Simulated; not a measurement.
# Effective band structure of EuMgAl4Si4 (Eu on 50 % of the Mg sites, one arrangement)

Aim: the bands of EuMgAl4Si4 (Eu on 50 % of the Mg sites, one arrangement) unfolded onto the small cell's zone, to see what the second element does to them. Spin–orbit coupling is left out of the bands unless a step names it.

Calculated with an electronic-structure code; DFT, PBEsol+U, plane-wave PAW, default files, scalar-relativistic.

Report form: the programs' logs are mostly left out.

The structure was built from a prototype and need not be the compound's stable phase.

**1. The starting structure**

Symmetry: C2/m, No. 12, monoclinic system. Conventional cell: a = 15.530 Å, b = 4.120 Å, c = 7.136 Å, α = 90.00°, β = 117.35°, γ = 90.00°. Nearest to Si lie 4 Al at 2.52 to 2.70 Å and 1 Eu at 2.91 Å and 2 Mg at 2.91 Å. Nearest to Si lie 4 Al at 2.52 to 2.70 Å and 1 Mg at 2.91 Å and 2 Eu at 2.91 Å. Nearest to Al lie 4 Si at 2.52 to 2.70 Å. Al has 4 Si at 2.52 to 2.70 Å nearest. Nearest to Mg lie 6 Si at 2.91 Å. Eu has 6 Si at 2.91 Å nearest. It derives from MgAl2Si2. How the cell was made: substitutional alloy; site: Mg; solute: Eu; fraction 0.5; sites picked by the rule 'random', which a small cell need not show; lattice typed at the start. Farther neighbours are not listed.

**2. Relaxation**

Atoms near a foreign or missing neighbour move off the ideal sites, so they are relaxed first.

input.yaml reads:

```yaml
crystal:
  lattice:
    - [-4.1199853522, 0.0, 6.896789375]
    - [-4.1199853522, 0.0, -6.896789375]
    - [4.1199853522, -7.1360239565, 0.0]
  atoms:
    - { symbol: Si, position: [0.5448341667, 0.7884991667, 0.3333333334] }
    - { symbol: Si, position: [0.5448341667, 0.7884991667, 0.8333333334] }
    - { symbol: Si, position: [0.0448341667, 0.2884991667, 0.3333333334] }
    - { symbol: Si, position: [0.0448341667, 0.2884991667, 0.8333333334] }
    - { symbol: Si, position: [0.4551658334, 0.2115008334, 0.1666666667] }
    - { symbol: Si, position: [0.4551658334, 0.2115008334, 0.6666666666] }
    - { symbol: Si, position: [0.9551658334, 0.7115008334, 0.1666666667] }
    - { symbol: Si, position: [0.9551658334, 0.7115008334, 0.6666666666] }
    - { symbol: Al, position: [0.3493156666, 0.9840176667, 0.3333333334] }
    - { symbol: Al, position: [0.3493156666, 0.9840176667, 0.8333333334] }
    - { symbol: Al, position: [0.8493156667, 0.4840176666, 0.3333333334] }
    - { symbol: Al, position: [0.8493156667, 0.4840176666, 0.8333333334] }
    - { symbol: Al, position: [0.6506843334, 0.0159823334, 0.1666666667] }
    - { symbol: Al, position: [0.6506843334, 0.0159823334, 0.6666666666] }
    - { symbol: Al, position: [0.1506843334, 0.5159823334, 0.1666666667] }
    - { symbol: Al, position: [0.1506843334, 0.5159823334, 0.6666666666] }
    - { symbol: Mg, position: [0.5, 0.5, 0.5] }
    - { symbol: Mg, position: [0.5, 0.5, 0.0] }
    - { symbol: Eu, position: [0.0, 0.0, 0.5], spin: 7.0 }
    - { symbol: Eu, position: [0.0, 0.0, 0.0], spin: 7.0 }
magnetization:
  spin_polarized: true
kpoints:
  mp_grid: { grid: [6, 6, 4] }
scf:
  occupations: { method: fermi_dirac, width: 0.05 }
  n_extra_bands: 22
hamiltonian:
  xc: pbesol
  pseudopotentials: { kind: paw }
  hubbard: [{ species: Eu, l: f, u_eff: 6 }]
output:
  forces: true
relax:
  f_tol: 0.04
  max_steps: 40
```

Started as:

```console
> dft run input.yaml --threads 4 --pin off --max-ram 12288MiB --backend cpu --events-out ev --progress --plain --runs-dir out
```

It took 12 min on 4 threads of Intel Xeon Platinum 8259CL at 2.50GHz (Skylake/Cascade Lake), shared host; peak memory 4.9 GiB.

The steps of the relaxation:

```
step  energy less that of the first step (eV)  largest force component (eV/Å)
   1                                   0.0000                          0.7610
   2                                  -0.3395                          0.4085
   3                                  -0.3951                          0.0592
   4                                  -0.3971                          0.0141
   4                                  -0.3971                          0.0141
```

Forces are held to the 4 operations that the run works with; a distortion that breaks them can't arise in this run.

The atoms that moved most (Å):

```
atom      dx      dy      dz  length
 Si1   0.049   0.028  -0.100   0.115
 Si2   0.049   0.028  -0.100   0.115
 Si5  -0.049  -0.028   0.100   0.115
 Si6  -0.049  -0.028   0.100   0.115
 Si7   0.054   0.032   0.066   0.091
 Si8   0.054   0.032   0.066   0.091
 Si3  -0.054  -0.032  -0.066   0.091
 Si4  -0.054  -0.032  -0.066   0.091
```

The relaxed structure:

```cif
data_structure
_symmetry_space_group_name_H-M 'P 1'
_symmetry_Int_Tables_number 1
_cell_length_a 8.0337
_cell_length_b 8.0337
_cell_length_c 8.2400
_cell_angle_alpha 104.858
_cell_angle_beta 104.858
_cell_angle_gamma 118.294
_cell_volume 405.54
loop_
_atom_site_label
_atom_site_type_symbol
_atom_site_fract_x
_atom_site_fract_y
_atom_site_fract_z
_atom_site_occupancy
Si1 Si 0.52966 0.78789 0.32946 1
Si2 Si 0.52966 0.78789 0.82946 1
Si3 Si 0.04880 0.30206 0.33777 1
Si4 Si 0.04880 0.30206 0.83777 1
Si5 Si 0.47034 0.21211 0.17054 1
Si6 Si 0.47034 0.21211 0.67054 1
Si7 Si 0.95120 0.69794 0.16223 1
Si8 Si 0.95120 0.69794 0.66223 1
Al9 Al 0.34721 0.98350 0.33260 1
Al10 Al 0.34721 0.98350 0.83260 1
Al11 Al 0.85578 0.48234 0.33447 1
Al12 Al 0.85578 0.48234 0.83447 1
Al13 Al 0.65279 0.01650 0.16740 1
Al14 Al 0.65279 0.01650 0.66740 1
Al15 Al 0.14422 0.51766 0.16553 1
Al16 Al 0.14422 0.51766 0.66553 1
Mg17 Mg 0.50000 0.50000 0.50000 1
Mg18 Mg 0.50000 0.50000 0.00000 1
Eu19 Eu 0.00000 0.00000 0.50000 1
Eu20 Eu 0.00000 0.00000 0.00000 1
```

This step gave:

- free energy: -30323.9485 eV
- energy at zero smearing: -30323.9337 eV
- smearing term TS: 0.02976 eV
- Fermi energy: 7.392 eV
- magnetization: 14.01 μB
- absolute magnetization: 14.49 μB
- symmetry operations: 4

The relaxation ends 20 meV an atom lower, with a largest force component of 0.014 eV/Å.

**3. Effective bands**

The supercell folds the bands of 4 small cells together. Projecting each state on the small cell's wave vectors undoes that and gives the initial-state part of what angle-resolved photoemission maps, without matrix elements.

input.yaml reads:

```yaml
crystal:
  lattice:
    - [-4.1199853522, 0.0, 6.896789375]
    - [-4.1199853522, 0.0, -6.896789375]
    - [4.1199853522, -7.1360239565, 0.0]
  atoms:
    - { symbol: Si, position: [0.5296621776, 0.787889159, 0.329460724] }
    - { symbol: Si, position: [0.5296621776, 0.787889159, 0.829460724] }
    - { symbol: Si, position: [0.0487993517, 0.3020568016, 0.3377652305] }
    - { symbol: Si, position: [0.0487993517, 0.3020568016, 0.8377652305] }
    - { symbol: Si, position: [0.4703378224, 0.212110841, 0.170539276] }
    - { symbol: Si, position: [0.4703378224, 0.212110841, 0.670539276] }
    - { symbol: Si, position: [0.9512006483, 0.6979431984, 0.1622347695] }
    - { symbol: Si, position: [0.9512006483, 0.6979431984, 0.6622347695] }
    - { symbol: Al, position: [0.3472091995, 0.9834977905, 0.3326034762] }
    - { symbol: Al, position: [0.3472091995, 0.9834977905, 0.8326034762] }
    - { symbol: Al, position: [0.8557828464, 0.4823408668, 0.3344652995] }
    - { symbol: Al, position: [0.8557828464, 0.4823408668, 0.8344652995] }
    - { symbol: Al, position: [0.6527908005, 0.0165022095, 0.1673965238] }
    - { symbol: Al, position: [0.6527908005, 0.0165022095, 0.6673965238] }
    - { symbol: Al, position: [0.1442171536, 0.5176591332, 0.1655347005] }
    - { symbol: Al, position: [0.1442171536, 0.5176591332, 0.6655347005] }
    - { symbol: Mg, position: [0.5, 0.5, 0.5] }
    - { symbol: Mg, position: [0.5, 0.5, 0.0] }
    - { symbol: Eu, position: [0.0, 0.0, 0.5], spin: 7.0 }
    - { symbol: Eu, position: [0.0, 0.0, 0.0], spin: 7.0 }
magnetization:
  spin_polarized: true
kpoints:
  mp_grid: { grid: [6, 6, 4] }
scf:
  occupations: { method: fermi_dirac, width: 0.05 }
  n_extra_bands: 22
hamiltonian:
  xc: pbesol
  pseudopotentials: { kind: paw }
  hubbard: [{ species: Eu, l: f, u_eff: 6 }]
output:
  forces: true
  stress: true
  efg: { contact_densities: true }
  dos:
    projected:
      site_lists:
        Si1: [0, 1, 4, 5]
        Si3: [2, 3, 6, 7]
        Al9: [8, 9, 12, 13]
        Al11: [10, 11, 14, 15]
        Mg17: [16, 17]
        Eu19: [18, 19]
    de: 0.05
    e_range: [-30, 12]
    method: { smearing: { sigma: 0.1, scheme: gaussian } }
  eigenstates:
    kpoints:
      - [0.0, 0.0, 0.0]
      - [-0.05, -0.05, 0.0]
      - [-0.1, -0.1, 0.0]
      - [-0.15, -0.15, 0.0]
      - [-0.2, -0.2, 0.0]
      - [-0.25, -0.25, 0.0]
      # [... 36 more points ...]
      - [0.13888917, 0.13888917, 0.444445]
      - [0.166667, 0.166667, 0.333334]
    e_range: [-9.0, 4.0]
    unfold: { supercell_matrix: [[-1, 0, 1], [-1, 0, -1], [0, -2, 0]] }
  write_density: true
  write_potential: true
  elf: true
  volumetric_format: npy
```

Wall time 11 min (4 threads); peak memory 4.5 GiB.

Numbers from this step:

```yaml
pressure: -0.2658 GPa
zero_of_energy: Fermi level
share_of_occupied_states_in_no_projected_shell: 0.0078 of the occupied states in the window
dos_at_the_fermi_level: 3.642 states/eV/cell
```

A(k,E), total, spin up over k along the path and E. Zero: Fermi level.

Values in eV⁻¹, 12 rows by 16 columns, each cell a mean:
```
2.0 1.0 0.8 1.1 0.9 0.4 1.0 2.2 2.3 2.1 2.1 1.2 1.1 1.0 1.2 0.9
1.3 0.7 0.2 0.1 1.0 0.7 0.5 0.5 1.1 1.5 1.1 0.8 1.3 2.0 2.3 1.5
2.8 1.8 1.0 0.9 0.2 0.1 0.1 0.6 2.4 2.4 1.3 0.5 0.9 1.3 0.6 0.2
1.0 1.2 1.6 1.2 0.4 0.3 0.5 1.4 1.2 2.0 2.6 1.5 1.3 1.8 1.2 1.2
4.7 4.3 4.0 4.0 4.6 4.2 4.7 4.3 4.6 4.1 3.9 4.9 4.4 3.9 4.3 4.3
0.5 1.2 1.5 2.2 1.9 2.4 1.2 1.4 0.8 0.3 1.1 1.5 1.8 2.1 1.8 0.7
0.0 0.5 0.8 0.7 1.0 0.3 1.0 0.8 0.1 0.1 0.9 1.4 0.7 0.1 0.4 1.1
0.1 0.6 1.3 1.1 1.2 1.8 1.7 1.2 0.1 0.3 0.2 0.2 1.0 0.3 0.2 0.9
1.0 0.7 0.7 0.9 1.0 1.2 1.0 0.3 0.9 0.6 0.0 0.0 0.5 1.7 1.8 1.8
0.1 0.0 0.0 0.1 0.1 0.0 0.0 0.0 0.0 0.0 0.0 0.0 0.0 0.1 0.1 0.1
0.1 0.1 0.8 0.9 0.8 0.6 1.0 0.4 0.1 0.0 0.0 0.0 0.1 0.9 0.9 0.7
1.0 1.0 0.2 0.8 1.2 1.4 0.5 0.6 0.9 0.7 0.0 0.3 1.0 0.7 1.1 1.4
```
Columns: k along the path (Å⁻¹) from 0 to 4.25 (not evenly spaced); rows upwards: E (eV) from -8.7 to 2.33.

A(k,E), total, spin dn over k along the path and E. Zero: Fermi level.

Values in eV⁻¹, 12 rows by 16 columns, each cell a mean:
```
1.6 0.7 0.6 1.0 0.9 0.3 0.7 1.9 1.8 2.2 2.3 1.0 1.0 0.8 1.0 1.1
1.5 0.9 0.2 0.1 0.8 0.7 0.5 0.3 1.1 1.4 1.0 1.0 1.5 2.3 2.2 1.1
2.7 1.7 1.0 1.1 0.2 0.1 0.0 0.6 2.3 2.5 1.6 0.5 0.7 1.0 0.3 0.2
1.0 1.1 1.7 1.0 0.2 0.1 0.4 1.3 1.1 2.0 2.3 1.4 1.1 1.9 1.0 0.6
1.2 1.5 1.0 0.8 1.4 1.3 1.5 1.1 1.2 0.7 0.7 2.3 1.6 0.8 1.4 1.6
0.2 0.7 1.2 2.0 1.5 1.6 1.0 1.3 0.5 0.2 1.0 0.8 1.4 1.5 1.1 0.5
0.0 0.4 0.8 0.5 0.9 0.3 1.1 0.7 0.1 0.1 0.8 1.4 0.7 0.0 0.4 1.0
0.1 0.7 1.2 0.8 1.2 2.0 1.5 1.2 0.2 0.5 0.1 0.2 1.0 0.4 0.4 0.8
0.9 0.6 0.7 1.0 1.0 1.1 0.8 0.2 0.8 0.5 0.0 0.0 0.5 1.5 1.7 1.7
0.0 0.0 0.0 0.1 0.1 0.0 0.0 0.0 0.0 0.0 0.0 0.0 0.0 0.1 0.1 0.1
0.1 0.2 0.8 0.9 0.8 0.7 1.0 0.5 0.1 0.1 0.0 0.0 0.1 0.9 0.9 0.7
0.9 0.7 0.1 0.9 1.1 1.4 0.5 0.5 1.0 0.7 0.0 0.5 0.9 0.6 1.1 1.4
```
Columns: k along the path (Å⁻¹) from 0 to 4.25 (not evenly spaced); rows upwards: E (eV) from -8.7 to 2.33.

Peaks of A(k,E) at the labelled points: for each region the eleven nearest the zero at most, each over 6 % of that point's highest, and the highest may be left out; weight and spread sum the levels within three half widths or 0.3 eV, so near peaks share levels. Peaks of the spectral function, the first 40 of 65 rows:

```
point  weight on  E (eV)  A (1/eV)  weight near the peak  rms spread of levels (eV)
    Γ      total   -1.86     12.83                 3.424                       0.08
    Γ      total    -1.3     22.22                 3.942                      0.044
    Γ      total   -0.96     2.169                  0.41                      0.064
    Γ      total    0.04      8.43                 3.803                      0.141
    Γ      total     0.3      15.6                 4.691                      0.139
    Γ      total    0.48     8.868                 4.314                      0.124
    Γ      total    0.72     3.179                 2.308                      0.217
    Γ      total    0.96     6.204                  2.12                      0.146
    Γ      total    1.08     5.472                 1.807                      0.092
    Γ      total    1.42     4.377                 1.408                      0.125
    Γ      total    1.48     4.945                 1.209                      0.093
    M      total   -1.84     10.77                 3.382                      0.103
    M      total   -1.72     6.152                 3.382                      0.103
    M      total   -1.28     7.087                 1.804                      0.055
    M      total    -1.2     7.171                 1.804                      0.055
    M      total   -0.82      1.42                 0.195                      0.061
    M      total   -0.44     4.132                 2.144                      0.095
    M      total   -0.24     6.366                 2.144                      0.095
    M      total    -0.2     6.355                 2.144                      0.095
    M      total    1.74     2.551                 0.744                      0.116
    M      total    1.96     3.107                 1.558                      0.177
    M      total    2.08     3.087                   1.2                      0.102
    K      total   -2.52     11.07                 3.039                      0.088
    K      total   -2.34     6.391                 4.553                      0.164
    K      total   -2.18     10.13                 3.109                       0.14
    K      total      -2      5.77                 4.515                      0.183
    K      total   -1.82     9.868                 3.487                      0.107
    K      total   -1.44     2.949                 1.622                      0.165
    K      total    -1.3     2.884                 0.692                      0.067
    K      total     0.6      5.33                 1.332                      0.044
    K      total    0.68     5.227                 1.332                      0.044
    K      total     1.5     1.293                 0.352                      0.094
    A      total   -2.16     2.978                 1.775                      0.161
    A      total   -1.92     9.379                 3.944                      0.132
    A      total   -1.84     11.13                 3.618                      0.101
    A      total   -1.72     6.286                 3.618                      0.101
    A      total      -1     12.71                 4.021                       0.12
    A      total   -0.82     11.79                 3.805                      0.096
    A      total   -0.28     15.02                 3.856                      0.066
    A      total    0.76      11.2                 1.935                      0.016
```

The DOS has structure finer than the step of the table below, so its rows give means over 1 eV, whole bins alone (the curve runs from -20.9 to 2.08 eV). Peaks (eV: height): total -19.0: 24.9, -16.8: 23.8, -7.6: 14.2, -1.8: 46.9; Si 3p -5.6: 3.72, -4.8: 3.58, -1.9: 6.57, -0.9: 8.00; Al 3p -8.7: 2.41, -7.6: 4.83, -2.4: 4.22, 1.3: 2.87; Eu 4f -1.8: 36.1; Si 3s -8.7: 3.49, -7.6: 7.95, -4.4: 1.27.

* holds the states left over by the projection beside any projected weight of its own, shared among the starred shells. DOS against E, zero at the Fermi level; means over each step; 7 of 12 lines; values in states/eV/cell:

```
E (eV)   total    Si 3p   Al 3p    Eu 4f   Si 3s    Al 3s    Eu 5d
   -20       0        0       0        0       0        0        0
   -19    6.00   0.0997  0.0502   1.8e-4  0.0242  0.00638  0.00610
   -18       0        0       0        0       0        0        0
   -17    5.96    0.138  0.0729   1.6e-4  0.0413   0.0110  0.00834
   -16  0.0407   5.6e-4  1.2e-4        0  4.3e-5   1.1e-5   4.7e-5
   -15       0        0       0        0       0        0        0
   -14       0        0       0        0       0        0        0
   -13       0        0       0        0       0        0        0
   -12       0        0       0        0       0        0        0
   -11   0.160  0.00899  0.0105        0  0.0560   0.0547   8.5e-4
   -10    2.75    0.255   0.477   8.6e-4   0.939    0.803   0.0735
    -9    4.95    0.410    1.30  0.00313    1.88    0.945    0.201
    -8    7.67    0.234    2.43   0.0102    3.96    0.411    0.340
    -7   0.457  0.00545   0.155   7.7e-4   0.264  0.00461   0.0168
    -6    2.90     1.28   0.347  0.00368   0.108    0.892    0.160
    -5    6.99     3.00   0.957   0.0275   0.692     1.55    0.387
    -4    7.13     2.99    1.62   0.0758   0.901    0.833    0.346
    -3    9.05     4.32    2.90    0.257   0.366    0.410    0.429
    -2    23.4     5.87    3.04     12.5   0.351    0.330    0.885
    -1    10.3     6.01    1.67     1.03   0.245    0.172    0.722
     0    3.74     1.81   0.584   0.0679   0.163    0.349    0.470
     1    8.17     1.21    1.98   0.0406   0.550     1.47     1.37
```

Sums over each group's atoms; a table of it gives point samples, which can step over narrow peaks. Table of DOS of the group by E, zero at the Fermi level; 7 of 13 lines; values in states/eV:

```
E (eV)  Eu19: Eu 4f  Si1: Si 3p  Si3: Si 3p  Al11: Al 3p  Al9: Al 3p  Si1: Si 3s  Si3: Si 3s
   -12            0           0           0            0           0           0           0
   -10       9.6e-4       0.132       0.167        0.265       0.285       0.454       0.602
    -8      0.00754       0.114      0.0844         1.14       0.743        1.28        1.84
    -6      0.00132       0.374       0.267       0.0909      0.0828      0.0340      0.0208
    -4       0.0670        1.28        1.58        0.879       0.744       0.415       0.453
    -2         16.9        2.96        3.32         1.66        1.32       0.233      0.0929
     0       0.0553       0.823       0.852        0.289       0.254      0.0604       0.106
```

Simulated valence spectra by photon energy, shown to 13 eV, since a deeper line would dwarf them at some energies; the 100 % can be that line's tail at the edge; this run's widths, added to any smearing of the DOS itself: Gaussian 0.1 eV, Lorentzian 0.05 eV plus 0.05 an eV of depth. Table of intensity by binding energy, zero at the Fermi level; values in % of the maximum within 13 eV:

```
binding energy (eV)  21.2 eV  150 eV  1486.7 eV  5950 eV
               -1.0    0.577   0.190      0.219    0.538
               -0.5    0.960   0.288      0.324    0.717
                0.0     11.4   0.935       1.26     3.82
                0.5     24.2    2.72       3.06     7.16
                1.0     42.1    6.90       7.40     14.0
                1.5     58.1    28.9       29.5     35.0
                2.0     78.7    60.5       60.9     64.5
                2.5     38.7    7.60       8.21     15.7
                3.0     26.9    3.31       3.84     10.5
                3.5     17.6    2.02       2.68     9.55
                4.0     20.5    1.80       2.89     12.6
                4.5     22.2    1.74       3.12     14.9
                5.0     21.5    1.48       2.81     13.9
                5.5     20.5    1.34       2.59     12.9
                6.0     8.12   0.556       1.10     5.63
                6.5     2.79   0.247      0.549     3.11
                7.0     3.56   0.315      0.836     5.06
                7.5     14.1    1.15       3.40     20.8
                8.0     16.2    1.26       3.78     23.2
                8.5     13.2    1.08       3.18     19.6
                9.0     11.1   0.862       2.53     15.7
                9.5     8.30   0.659       1.95     12.2
               10.0     6.09   0.532       1.62     10.5
               10.5     3.10   0.309      0.990     6.83
               11.0     1.16   0.123      0.433     3.44
               11.5        -  0.0743      0.304     2.77
               12.0        -  0.0570      0.276     2.79
               12.5        -  0.0492      0.285     3.10
```

Maxima picked by a test of local sharpness, so broad peaks and shoulders can be missing; peaks within 0.45 eV of a curve's cut are left out. Valence peaks, by row:

```
photon energy (eV)  binding energy (eV)  height (% of the maximum within 13 eV)  main shell  its share (%)
              21.2                 8.65                                   13.63       Eu 5d          48.45
              21.2                 7.75                                   19.84       Eu 5d          54.43
              21.2                 4.85                                   22.63       Eu 5d          53.82
              21.2                  4.3                                   23.82       Eu 5d          53.76
              21.2                  1.8                                     100       Eu 4f          58.59
               150                  1.8                                     100       Eu 4f           98.2
              1487                19.05                                   11.82       Eu 5p          99.58
              1487                 16.8                                   12.93       Eu 5p          99.39
              1487                  7.7                                    4.61       Si 3s          80.11
              1487                  1.8                                     100       Eu 4f           97.4
              5950                19.05                                   153.8       Eu 5p          99.86
              5950                 16.8                                     168       Eu 5p          99.78
              5950                 7.75                                   28.15       Si 3s          83.81
              5950                 4.35                                   15.35       Si 3s          42.77
              5950                  1.8                                     100       Eu 4f          89.51
```

[end of part 1 of 3]

[Logs are printed without paths, hosts, clocks, repeated set-up lines and the standing remarks that a program may print on its own settings, such as how far it seeks lower states.]

[Hosts, paths, dates, database ids (printed as entryN), source tags and the programs' standing remarks are cut or masked in the printed files.]

[Maps of the electrostatic potential energy from the program leave out the sawtooth potential of an applied field or a dipole correction, so their vacuum need not be flat; work functions include it.]
